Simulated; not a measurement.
**Scatterers in a linear Fe chain**

Aim: how strongly do single defects scatter electrons in this chain?

Calculated with an electronic-structure code; DFT PBE, plane waves, PAW; relaxation of a chain's period, in the first sound run; inputs show where later runs differ.

Most raw output is cut from this account.

In doubt: warnings of the run leave room for a lower electronic state (steps 4, 5), so energies may not be the lowest and differences between runs may mislead.

## (1) Set-up

The cell holds 1 atom: 1 Fe. Its edges and angles: a = 7.500 Å, b = 7.500 Å, c = 2.455 Å, α = 90.0°, β = 90.0°, γ = 90.0°. Vacuum lies along a and b. The structure's axis is c.

## (2) The relaxed wire

Band widths follow the bond lengths, so the chain is relaxed first. The atoms and the third cell vector are free; the box across stays fixed as vacuum. Moments are seeded so that a magnetic state can form if it lies lower. A Fermi-Dirac smearing is set since the result may be a metal. The pressure printed is a third of the stress's trace over the whole box, vacuum included; only the stress along the axis is relaxed.

input.yaml reads:

```yaml
crystal:
  lattice:
    - [7.5, 0.0, 0.0]
    - [0.0, 7.5, 0.0]
    - [0.0, 0.0, 2.4552]
  atoms:
    - { symbol: Fe, position: [0.5, 0.5, 0.0], spin: 3.0 }
magnetization:
  spin_polarized: true
kpoints:
  mp_grid: { grid: [1, 1, 33] }
scf:
  occupations: { method: fermi_dirac, width: 0.05 }
hamiltonian:
  xc: pbe
relax:
  cell: { fix: [a, b, alpha, beta, gamma] }
  max_steps: 60
```

Launch:

```sh
$ dft run input.yaml --threads 4 --pin off --max-ram 8192MiB --backend cpu --events-out ev --progress --plain --runs-dir out
```

Elapsed: 4.7 s, on 4 threads of Arm Neoverse V2, shared host; peak memory 0.41 GiB; 17 s of CPU time.

Step by step:

```csv
step,energy less that of the first step (eV),largest force component (eV/Å),pressure (GPa),volume (Å³)
1,0.0000,0.0000,-0.89,138.10
2,-0.0470,0.0000,-0.62,134.19
3,-0.0784,0.0000,-0.11,127.46
4*,-0.0778,0.0000,-0.10,127.46
```

Relaxation steps marked * repeat the geometry before them on a plane-wave basis chosen anew for their cell, so energy and pressure can jump there.

```csv
cell as run,before,after,change
c (Å),2.455,2.266,-7.7 %
```

Final coordinates:

```xyz
1
Lattice="7.5000 0.0000 0.0000 0.0000 7.5000 0.0000 0.0000 0.0000 2.2659" Properties=species:S:1:pos:R:3
Fe    3.7500    3.7500    0.0000
```

This step gave:

```
energy at zero smearing    : -4477.2635 eV
total moment               : 3.310 μB
absolute moment            : 3.328 μB
cell length along the wire : 2.266 Å
```

Site moment by atom:

```csv
atom,site moment (μB)
Fe1,2.95
```

The cell's length comes to 2.266 Å with an absolute moment of 3.33 μB a cell.

## (3) The wire at its relaxed period

This step: DFT PBE, plane waves, PAW; channels and complex bands of a perfect chain.

At the relaxed period the Bloch states of the perfect chain are found at each energy: those that move forward count the open channels, and those that decay describe how a disturbance dies away inside the wire itself. An energy step of 0.035 eV is under the 0.039 eV that the program asks for its thermal average at 300 K.

input.yaml, the sections that differ from step 2:

```yaml
crystal:
  lattice:
    - [7.5, 0.0, 0.0]
    - [0.0, 7.5, 0.0]
    - [0.0, 0.0, 2.2659499345]
  atoms:
    - { symbol: Fe, position: [0.5, 0.5, 0.0], spin: 2.95 }
kpoints:
  mp_grid: { grid: [1, 1, 36] }
output:
  transmission:
    e_range: [-2, 2]
    de: 0.035
    kmesh: [1, 1]
    reduced_basis: true
    leads: [[0, 0]]
# magnetization, scf, hamiltonian: as in step 2
# relax: removed
```

The job ended after 15 s (4 threads; peak memory 0.46 GiB).

Numbers from this step:

- energy at zero smearing: -4477.2642 eV
- total moment: 3.309 μB
- absolute moment: 3.327 μB
- channels at the energy nearest the Fermi level, spin up: 1
- channels at the energy nearest the Fermi level, spin down: 5
- conductance of the lead as this run defines it: 2.999 G₀
- band gap: 0 eV

Table of open channels of the lead by energy, zero at the Fermi level:

```csv
energy (eV),spin up,spin down
-2.00,4,1
-1.90,4,1
-1.79,4,1
-1.69,4,1
-1.58,4,1
-1.48,4,1
-1.37,4,1
-1.23,4,3
-1.12,4,3
-1.02,3,3
-0.92,1,3
-0.81,1,3
-0.70,1,3
-0.60,1,4
-0.49,1,4
-0.39,1,4
-0.28,1,4
-0.18,1,4
-0.07,1,5
-0.01,1,5
0.07,1,5
0.17,1,5
0.28,1,6
0.38,1,6
0.48,1,6
0.59,1,6
0.69,1,5
0.80,1,5
0.91,1,5
1.01,1,5
1.11,1,4
1.22,1,4
1.36,1,4
1.47,3,4
1.57,3,4
1.68,3,4
1.78,3,4
1.89,3,1
1.99,3,3
```

Spin up; the slowest values at each energy, most degenerate partners merged, listed up to 1.5 1/Å. The Im kz of the slowest decaying states by energy, zero at the Fermi level:

```csv
energy (eV),decay 1 (Å⁻¹),decay 2 (Å⁻¹),decay 3 (Å⁻¹),decay 4 (Å⁻¹)
-2.000,0.704,0.864,1.20,1.23
-1.790,0.822,0.949,1.18,1.21
-1.615,0.899,1.01,1.16,1.19
-1.405,0.976,1.07,1.15,1.16
-1.195,1.04,1.12,1.13,1.14
-0.985,0.0407,0.207,1.10,1.11
-0.810,0.165,0.313,1.09,1.09
-0.600,0.228,0.401,1.06,1.08
-0.390,0.264,0.470,1.03,1.06
-0.215,0.283,0.517,1.01,1.05
-0.005,0.295,0.567,0.982,1.03
0.205,0.296,0.609,0.952,1.02
0.415,0.289,0.647,0.921,1.00
0.590,0.274,0.676,0.894,0.994
0.800,0.247,0.707,0.861,0.982
1.010,0.206,0.735,0.826,0.970
1.185,0.153,0.757,0.796,0.961
1.395,0.759,0.781,0.940,0.950
1.605,0.720,0.804,0.908,0.939
1.815,0.678,0.824,0.875,0.928
```

Spin down; the slowest values at each energy, most degenerate partners merged, listed up to 1.5 1/Å. Table of Im kz of the slowest decaying states by energy, zero at the Fermi level:

```csv
energy (eV),decay 1 (Å⁻¹),decay 2 (Å⁻¹),decay 3 (Å⁻¹),decay 4 (Å⁻¹)
-2.000,0.552,0.668,1.06,1.15
-1.790,0.473,0.616,1.02,1.11
-1.615,0.393,0.568,0.976,1.08
-1.405,0.264,0.503,0.921,1.03
-1.195,0.427,0.857,0.979,1.10
-0.985,0.331,0.783,0.921,1.08
-0.810,0.217,0.710,0.867,1.06
-0.600,0.601,0.792,1.03,1.10
-0.390,0.448,0.702,1.00,1.08
-0.215,0.222,0.610,0.983,1.05
-0.005,0.460,0.957,1.03,1.21
0.205,0.173,0.931,0.998,1.18
0.415,0.905,0.968,1.15,1.34
0.590,0.883,0.942,1.12,1.32
0.800,0.354,0.858,0.910,1.09
1.010,0.540,0.833,0.877,1.06
1.185,0.318,0.644,0.813,0.848
1.395,0.515,0.74,0.790,0.812
1.605,0.641,0.770,0.775,0.818
1.815,0.0300,0.735,0.736,0.752
```

By hand: the program gives 4.1311 × 10^14 S/m² over the cell's cross-section of 56.25 Å² = 5.625 × 10^-19 m², so one cell conducts 2.324 × 10^-4 S. Divided by G0 = 2e²/h = 7.748 × 10^-5 S this is 3.00 G0, a resistance of 4.30 kΩ.

At the computed energy nearest the Fermi level there are 1 spin-up and 5 spin-down channels, and the thermal average gives 3.00 G₀.

## (4) Relaxing the junction, 14 atoms, defect S set into the chain

This step: DFT PBE, plane waves, PAW; relaxation of a junction in a chain, ends held.

System of this step: linear Fe chain, S set into the chain. The cell holds 14 atoms: 13 Fe and 1 S. Its edges and angles: a = 7.500 Å, b = 7.500 Å, c = 31.505 Å, α = 90.0°, β = 90.0°, γ = 90.0°. Regions: held atoms, 7 atoms (7 Fe); free atoms, 7 atoms (6 Fe and 1 S). Vacuum lies along a and b. The structure's axis is c.

7 atoms at the defect are free to relax, while 7 stay where the perfect chain has them, so that the ends still repeat as a lead.

input.yaml reads:

```yaml
crystal:
  lattice:
    - [7.5, 0.0, 0.0]
    - [0.0, 7.5, 0.0]
    - [0.0, 0.0, 31.505149149]
  atoms:
    - { symbol: Fe, position: [0.5, 0.5, 0.0], spin: 2.95 }
    - { symbol: Fe, position: [0.5, 0.5, 0.071923162], spin: 2.95 }
    - { symbol: Fe, position: [0.5, 0.5, 0.143846323], spin: 2.95 }
    - { symbol: Fe, position: [0.5, 0.5, 0.215769485], spin: 2.95 }
    - { symbol: Fe, position: [0.5, 0.5, 0.287692647], spin: 2.95 }
    - { symbol: Fe, position: [0.5, 0.5, 0.359615808], spin: 2.95 }
    - { symbol: Fe, position: [0.5, 0.5, 0.43153897], spin: 2.95 }
    - { symbol: Fe, position: [0.5, 0.5, 0.56846103], spin: 2.95 }
    - { symbol: Fe, position: [0.5, 0.5, 0.640384192], spin: 2.95 }
    - { symbol: Fe, position: [0.5, 0.5, 0.712307353], spin: 2.95 }
    - { symbol: Fe, position: [0.5, 0.5, 0.784230515], spin: 2.95 }
    - { symbol: Fe, position: [0.5, 0.5, 0.856153677], spin: 2.95 }
    - { symbol: Fe, position: [0.5, 0.5, 0.928076838], spin: 2.95 }
    - { symbol: S, position: [0.5, 0.5, 0.503003478] }
magnetization:
  spin_polarized: true
kpoints:
  mp_grid: { grid: [1, 1, 2] }
scf:
  occupations: { method: fermi_dirac, width: 0.05 }
hamiltonian:
  xc: pbe
relax:
  constraints: [{ sites: [0, 1, 2, 3, 10, 11, 12] }]
  f_tol: 0.03
  max_steps: 40
```

Run time: 1.8 min. Hardware: 4 threads; peak memory 4.1 GiB.

Step by step:

```csv
step,energy less that of the first step (eV),largest force component (eV/Å)
1,0.0000,1.6468
2,-0.0682,0.7738
3,-0.1096,0.2949
4,-0.1407,0.2862
5,-0.1466,0.0213
6,-0.1466,0.0212
```

Forces are held to the 8 operations that the run works with; a distortion that breaks them can't arise in this run.

The atoms that moved most (Å):

```csv
atom,dx,dy,dz,length
Fe9,0.000,0.000,-0.097,0.097
S14,0.000,0.000,-0.096,0.096
Fe6,0.000,0.000,0.096,0.096
Fe5,0.000,0.000,-0.078,0.078
Fe10,0.000,0.000,0.078,0.078
Fe8,0.000,0.000,-0.009,0.009
Fe7,0.000,0.000,0.007,0.007
```

Numbers from this step:

```
energy at zero smearing : -59107.8341 eV
total moment            : 43.98 μB
absolute moment         : 44.39 μB
```

Site moment by atom:

```csv
atom,site moment (μB)
Fe1,2.93
Fe2,2.99
Fe3,2.95
Fe4,2.91
Fe5,2.96
Fe6,2.97
Fe7,3.02
Fe8,3.02
Fe9,2.97
Fe10,2.96
Fe11,2.91
Fe12,2.95
Fe13,2.99
S14,0.11
```

The largest force component on a free atom ends at 0.021 eV/Å, under the limit of 0.03. S ends nearest to Fe at 2.15 Å and Fe at 2.15 Å; its sphere holds +0.11 μB.

## (5) Transmission, 14 atoms, defect S set into the chain

This step: DFT PBE, plane waves, PAW; transmission of a junction in a chain.

The cell is now read as a scatterer between two semi-infinite leads, named by two sites one period apart. The scattering states in its self-consistent potential are matched to the leads' states at each energy. One point across is taken, as for a wire in vacuum.

input.yaml reads:

```yaml
crystal:
  lattice:
    - [7.5, 0.0, 0.0]
    - [0.0, 7.5, 0.0]
    - [0.0, 0.0, 31.505149149]
  atoms:
    - { symbol: Fe, position: [0.5, 0.5, 0.0], spin: 2.95 }
    - { symbol: Fe, position: [0.5, 0.5, 0.071923162], spin: 2.95 }
    - { symbol: Fe, position: [0.5, 0.5, 0.143846323], spin: 2.95 }
    - { symbol: Fe, position: [0.5, 0.5, 0.215769485], spin: 2.95 }
    - { symbol: Fe, position: [0.5, 0.5, 0.2852172198], spin: 2.96 }
    - { symbol: Fe, position: [0.5, 0.5, 0.3626492001], spin: 2.97 }
    - { symbol: Fe, position: [0.5, 0.5, 0.4317531176], spin: 3.02 }
    - { symbol: Fe, position: [0.5, 0.5, 0.5681792209], spin: 3.02 }
    - { symbol: Fe, position: [0.5, 0.5, 0.6373161425], spin: 2.97 }
    - { symbol: Fe, position: [0.5, 0.5, 0.7147755023], spin: 2.96 }
    - { symbol: Fe, position: [0.5, 0.5, 0.784230515], spin: 2.95 }
    - { symbol: Fe, position: [0.5, 0.5, 0.856153677], spin: 2.95 }
    - { symbol: Fe, position: [0.5, 0.5, 0.928076838], spin: 2.95 }
    - { symbol: S, position: [0.5, 0.5, 0.4999602801], spin: 0.11 }
magnetization:
  spin_polarized: true
kpoints:
  mp_grid: { grid: [1, 1, 4] }
scf:
  occupations: { method: fermi_dirac, width: 0.05 }
hamiltonian:
  xc: pbe
output:
  transmission:
    e_range: [-2, 2]
    de: 0.035
    kmesh: [1, 1]
    reduced_basis: true
    leads: [[12, 0]]
  dos: { projected: true, e_range: [-4, 3] }
  write_potential: true
  write_density: true
  volumetric_format: npy
  elf: true
```

It took 4.5 min on 4 threads; peak memory 5.3 GiB; 17 min of CPU time.

This step gave:

- energy at zero smearing: -59107.8517 eV
- total moment: 43.99 μB
- transmission at the energy nearest the Fermi level, spin up: 0.3886
- transmission at the energy nearest the Fermi level, spin down: 0.8452
- step of the lead's Hamiltonian: 30.8 meV
- conductance of the junction: 0.6279 G₀

Table of transmission by energy, zero at the Fermi level:

```csv
energy (eV),spin up,spin down
-2.00,2.13,0.339
-1.90,2.04,0.379
-1.79,2.13,0.421
-1.69,1.52,0.460
-1.58,1.15,0.490
-1.48,1.38,0.506
-1.37,1.36,0.506
-1.26,1.53,0.490
-1.23,1.53,0.482
-1.12,1.16,0.533
-1.02,0.828,0.710
-0.92,0.746,1.45
-0.81,0.710,2.30
-0.70,0.673,2.15
-0.60,0.627,1.95
-0.49,0.576,2.20
-0.39,0.525,2.46
-0.28,0.478,1.60
-0.18,0.438,1.30
-0.07,0.406,1.17
-0.01,0.389,0.845
0.07,0.375,0.801
0.17,0.360,0.507
0.28,0.351,0.581
0.38,0.346,0.657
0.48,0.345,0.882
0.59,0.347,1.29
0.69,0.350,1.81
0.80,0.353,2.24
0.91,0.356,2.38
1.01,0.356,2.42
1.11,0.354,2.40
1.22,0.349,2.40
1.36,0.337,2.42
1.47,0.346,2.15
1.57,0.375,1.93
1.68,0.409,1.86
1.78,0.441,1.86
1.89,0.473,0.289
1.99,0.512,0.687
```

Table of open channels of the lead by energy, zero at the Fermi level:

```csv
energy (eV),spin up,spin down
-2.000,4,1
-1.790,4,1
-1.615,4,1
-1.405,4,1
-1.195,4,3
-0.985,3,3
-0.810,1,3
-0.600,1,3
-0.390,1,4
-0.215,1,4
-0.005,1,5
0.205,1,5
0.415,1,6
0.590,1,6
0.800,1,5
1.010,1,5
1.185,1,4
1.395,3,4
1.605,3,4
1.815,3,4
```

Projected DOS an atom over height of the atomic layer and energy from the Fermi level. Layers: Fe Fe Fe Fe Fe Fe Fe S Fe Fe Fe Fe Fe Fe (hydrogen named only where alone); broadened by a Gaussian of 0.15 eV, since few k-points sample the long cell.

Values in states/eV, 22 rows by 14 columns, each cell a mean:
```
0.90 0.82 0.93 1.04 0.77 1.27 1.24 0.40 1.24 1.27 0.77 1.04 0.93 0.82
1.52 1.45 1.38 1.82 1.17 1.47 1.45 0.32 1.45 1.47 1.17 1.82 1.38 1.45
1.90 2.00 1.84 2.19 1.87 2.33 2.01 0.20 2.01 2.33 1.87 2.19 1.84 2.00
3.16 2.19 2.75 2.45 2.79 2.60 2.45 0.25 2.45 2.61 2.79 2.45 2.75 2.19
2.70 2.77 2.77 2.34 3.14 2.02 2.81 0.26 2.81 2.03 3.14 2.34 2.77 2.77
1.61 2.63 1.96 1.85 2.36 1.69 2.80 0.17 2.81 1.69 2.36 1.85 1.96 2.63
1.92 1.74 1.90 1.52 1.86 1.81 2.07 0.57 2.08 1.81 1.86 1.52 1.90 1.74
1.60 1.40 1.56 1.30 1.65 2.01 1.64 2.49 1.63 2.01 1.65 1.30 1.56 1.40
1.26 1.45 1.46 1.34 1.49 1.70 1.56 2.63 1.56 1.70 1.49 1.34 1.46 1.45
1.90 1.67 1.62 1.73 1.59 1.61 1.15 0.63 1.15 1.61 1.59 1.73 1.61 1.67
2.51 2.54 2.94 3.50 2.36 1.66 0.92 0.43 0.92 1.65 2.35 3.50 2.94 2.54
1.94 1.78 1.63 2.30 1.63 1.62 0.91 0.36 0.91 1.61 1.63 2.30 1.63 1.78
1.64 1.21 0.85 1.24 1.00 1.85 1.16 0.92 1.17 1.86 1.00 1.24 0.85 1.21
1.36 0.85 1.38 0.87 0.87 1.85 1.62 3.37 1.62 1.86 0.87 0.87 1.38 0.85
1.06 1.32 1.50 0.97 1.34 1.90 1.20 2.18 1.20 1.91 1.34 0.97 1.50 1.32
2.03 2.39 2.19 2.63 2.36 2.06 0.95 0.75 0.95 2.06 2.36 2.63 2.19 2.39
3.50 3.25 3.06 3.43 3.15 2.59 1.12 0.42 1.12 2.58 3.14 3.43 3.06 3.25
3.60 3.78 3.75 3.05 4.05 3.59 2.35 0.24 2.35 3.59 4.05 3.05 3.75 3.78
3.19 3.57 3.50 3.10 3.85 3.13 4.39 0.26 4.40 3.15 3.85 3.10 3.49 3.57
2.07 2.47 2.28 2.31 2.19 2.31 4.26 0.56 4.26 2.31 2.19 2.31 2.28 2.47
0.59 0.85 0.81 0.73 0.74 1.07 1.77 0.56 1.77 1.06 0.74 0.73 0.81 0.85
0.06 0.17 0.18 0.08 0.15 0.29 0.28 0.11 0.28 0.28 0.15 0.08 0.18 0.17
```
Columns: height of the atomic layer (Å) from 0 to 29.2 (not evenly spaced); rows upwards: energy from the Fermi level (eV) from -3.98 to 1.47.

Spin density in the ca plane at fractional y = 0.500, with atoms of Fe and S within 0.2 Å of it.

Values in e/Å³, 11 rows by 16 columns, each cell a mean:
```
0.0 0.0 0.0 0.0 0.0 0.0 0.0 0.0 0.0 0.0 0.0 0.0 0.0 0.0 0.0 0.0
0.0 0.0 0.0 0.0 0.0 0.0 0.0 0.0 0.0 0.0 0.0 0.0 0.0 0.0 0.0 0.0
0.0 0.0 0.0 0.0 0.0 0.0 0.0 0.0 0.0 0.0 0.0 0.0 0.0 0.0 0.0 0.0
0.0 0.0 0.1 0.0 0.0 0.0 0.0 0.0 0.0 0.0 0.0 0.0 0.0 0.0 0.0 0.0
1.0 0.0 1.1 0.1 0.7 0.5 0.4 0.9 0.0 0.0 0.1 1.1 0.1 1.1 0.1 0.4
3.2 0.2 3.5 0.2 2.1 1.6 1.1 2.8 0.0 0.0 0.2 3.6 0.1 3.4 0.3 1.4
0.4 0.0 0.4 0.0 0.3 0.2 0.2 0.4 0.0 0.0 0.0 0.5 0.0 0.4 0.1 0.2
0.0 0.0 0.0 0.0 0.0 0.0 0.0 0.0 0.0 0.0 0.0 0.0 0.0 0.0 0.0 0.0
0.0 0.0 0.0 0.0 0.0 0.0 0.0 0.0 0.0 0.0 0.0 0.0 0.0 0.0 0.0 0.0
0.0 0.0 0.0 0.0 0.0 0.0 0.0 0.0 0.0 0.0 0.0 0.0 0.0 0.0 0.0 0.0
0.0 0.0 0.0 0.0 0.0 0.0 0.0 0.0 0.0 0.0 0.0 0.0 0.0 0.0 0.0 0.0
```
Columns run along c (16.0 Å, from fractional 0.21 to 0.72 of the cell), rows up along a (7.5 Å). Atoms in or near the plane, at fractional coordinates: Fe at (0.22, 0.50), Fe at (0.29, 0.50), Fe at (0.36, 0.50), Fe at (0.43, 0.50), Fe at (0.57, 0.50), Fe at (0.64, 0.50), Fe at (0.71, 0.50), S at (0.50, 0.50).

Valence density in the ca plane at fractional y = 0.500, with atoms of Fe and S within 0.2 Å of it. It is the smooth field of the valence electrons, not physical close to the nuclei.

Ten steps, logarithmic in the rise over the least value, from '0' (0 e/Å³) to '9' (29 e/Å³), each cell a mean:
```
00000000000000000000000000000000000000000000
00000000000000000000000000000000000000000000
00000000000000000000000000000000000000000000
00000000000000000000000000000000000000000000
00000000000000000000000000000000000000000000
00000000000000000000000000000000000000000000
00000000000000000000000011100000000000000000
33111233110123211123211122211123211123210112
77422577411257631257632233322367632367631136
99623799621489852489852331232489842489841259
88522688521378842378842332332479732479741258
54211354211135421235421223321245421245421124
11100111100011110111100111110011110111100001
00000000000000000000000000000000000000000000
00000000000000000000000000000000000000000000
00000000000000000000000000000000000000000000
00000000000000000000000000000000000000000000
00000000000000000000000000000000000000000000
00000000000000000000000000000000000000000000
00000000000000000000000000000000000000000000
```
Columns run along c (16.0 Å, from fractional 0.21 to 0.72 of the cell), rows up along a (7.5 Å). Atoms in or near the plane, at fractional coordinates: Fe at (0.22, 0.50), Fe at (0.29, 0.50), Fe at (0.36, 0.50), Fe at (0.43, 0.50), Fe at (0.57, 0.50), Fe at (0.64, 0.50), Fe at (0.71, 0.50), S at (0.50, 0.50).

Electrostatic potential energy in the ca plane at fractional y = 0.500, with atoms of Fe and S within 0.2 Å of it. With pseudopotentials it is smooth inside the atoms' cores, unlike the true potential.

Values in eV, 11 rows by 16 columns, each cell a mean:
```
  2   2   2   2   2   2   3   3   3   3   3   3   2   2   2   2
  2   2   2   2   2   2   2   3   3   3   3   2   2   2   2   2
  1   2   1   2   1   2   2   2   3   3   3   2   2   2   2   1
 -3   0  -3   0  -2  -1  -1  -2   1   0   1  -3   0  -3  -1  -2
-34 -10 -36  -9 -26 -23 -20 -30 -12 -27 -11 -36 -10 -35 -12 -22
-51 -20 -53 -17 -41 -38 -33 -46 -23 -34 -21 -53 -20 -52 -22 -35
-22  -6 -24  -5 -17 -15 -12 -19  -7 -17  -6 -24  -6 -23  -7 -14
 -1   1  -1   0   0   0   0   0   2   2   2  -1   1  -1   0   0
  2   2   2   2   2   2   2   2   3   3   3   2   2   2   2   2
  2   2   2   2   2   2   2   3   3   3   3   3   2   2   2   2
  2   2   2   2   2   2   3   3   3   3   3   3   2   2   2   2
```
Columns run along c (16.0 Å, from fractional 0.21 to 0.72 of the cell; values clipped at the 3rd and 97th percentile), rows up along a (7.5 Å). Atoms in or near the plane, at fractional coordinates: Fe at (0.22, 0.50), Fe at (0.29, 0.50), Fe at (0.36, 0.50), Fe at (0.43, 0.50), Fe at (0.57, 0.50), Fe at (0.64, 0.50), Fe at (0.71, 0.50), S at (0.50, 0.50).

By hand: the program gives 8.6485 × 10^13 S/m² over the cell's cross-section of 56.25 Å² = 5.625 × 10^-19 m², so one cell conducts 4.865 × 10^-5 S. Divided by G0 = 2e²/h = 7.748 × 10^-5 S this is 0.628 G0, a resistance of 20.6 kΩ.

The conductance is 0.628 G₀, with 1 spin-up and 5 spin-down channels open in the lead. The lead's Hamiltonian steps by 30.8 meV, which the program calls too much for a lead. The largest term of the program's error estimate is 406 %.

[end of part 1 of 3]

[Logs are printed without paths, hosts, clocks, repeated set-up lines and the standing remarks that a program may print on its own settings, such as how far it seeks lower states.]

[Hosts, paths, dates, database ids (printed as entryN), source tags and the programs' standing remarks are cut or masked in the printed files.]
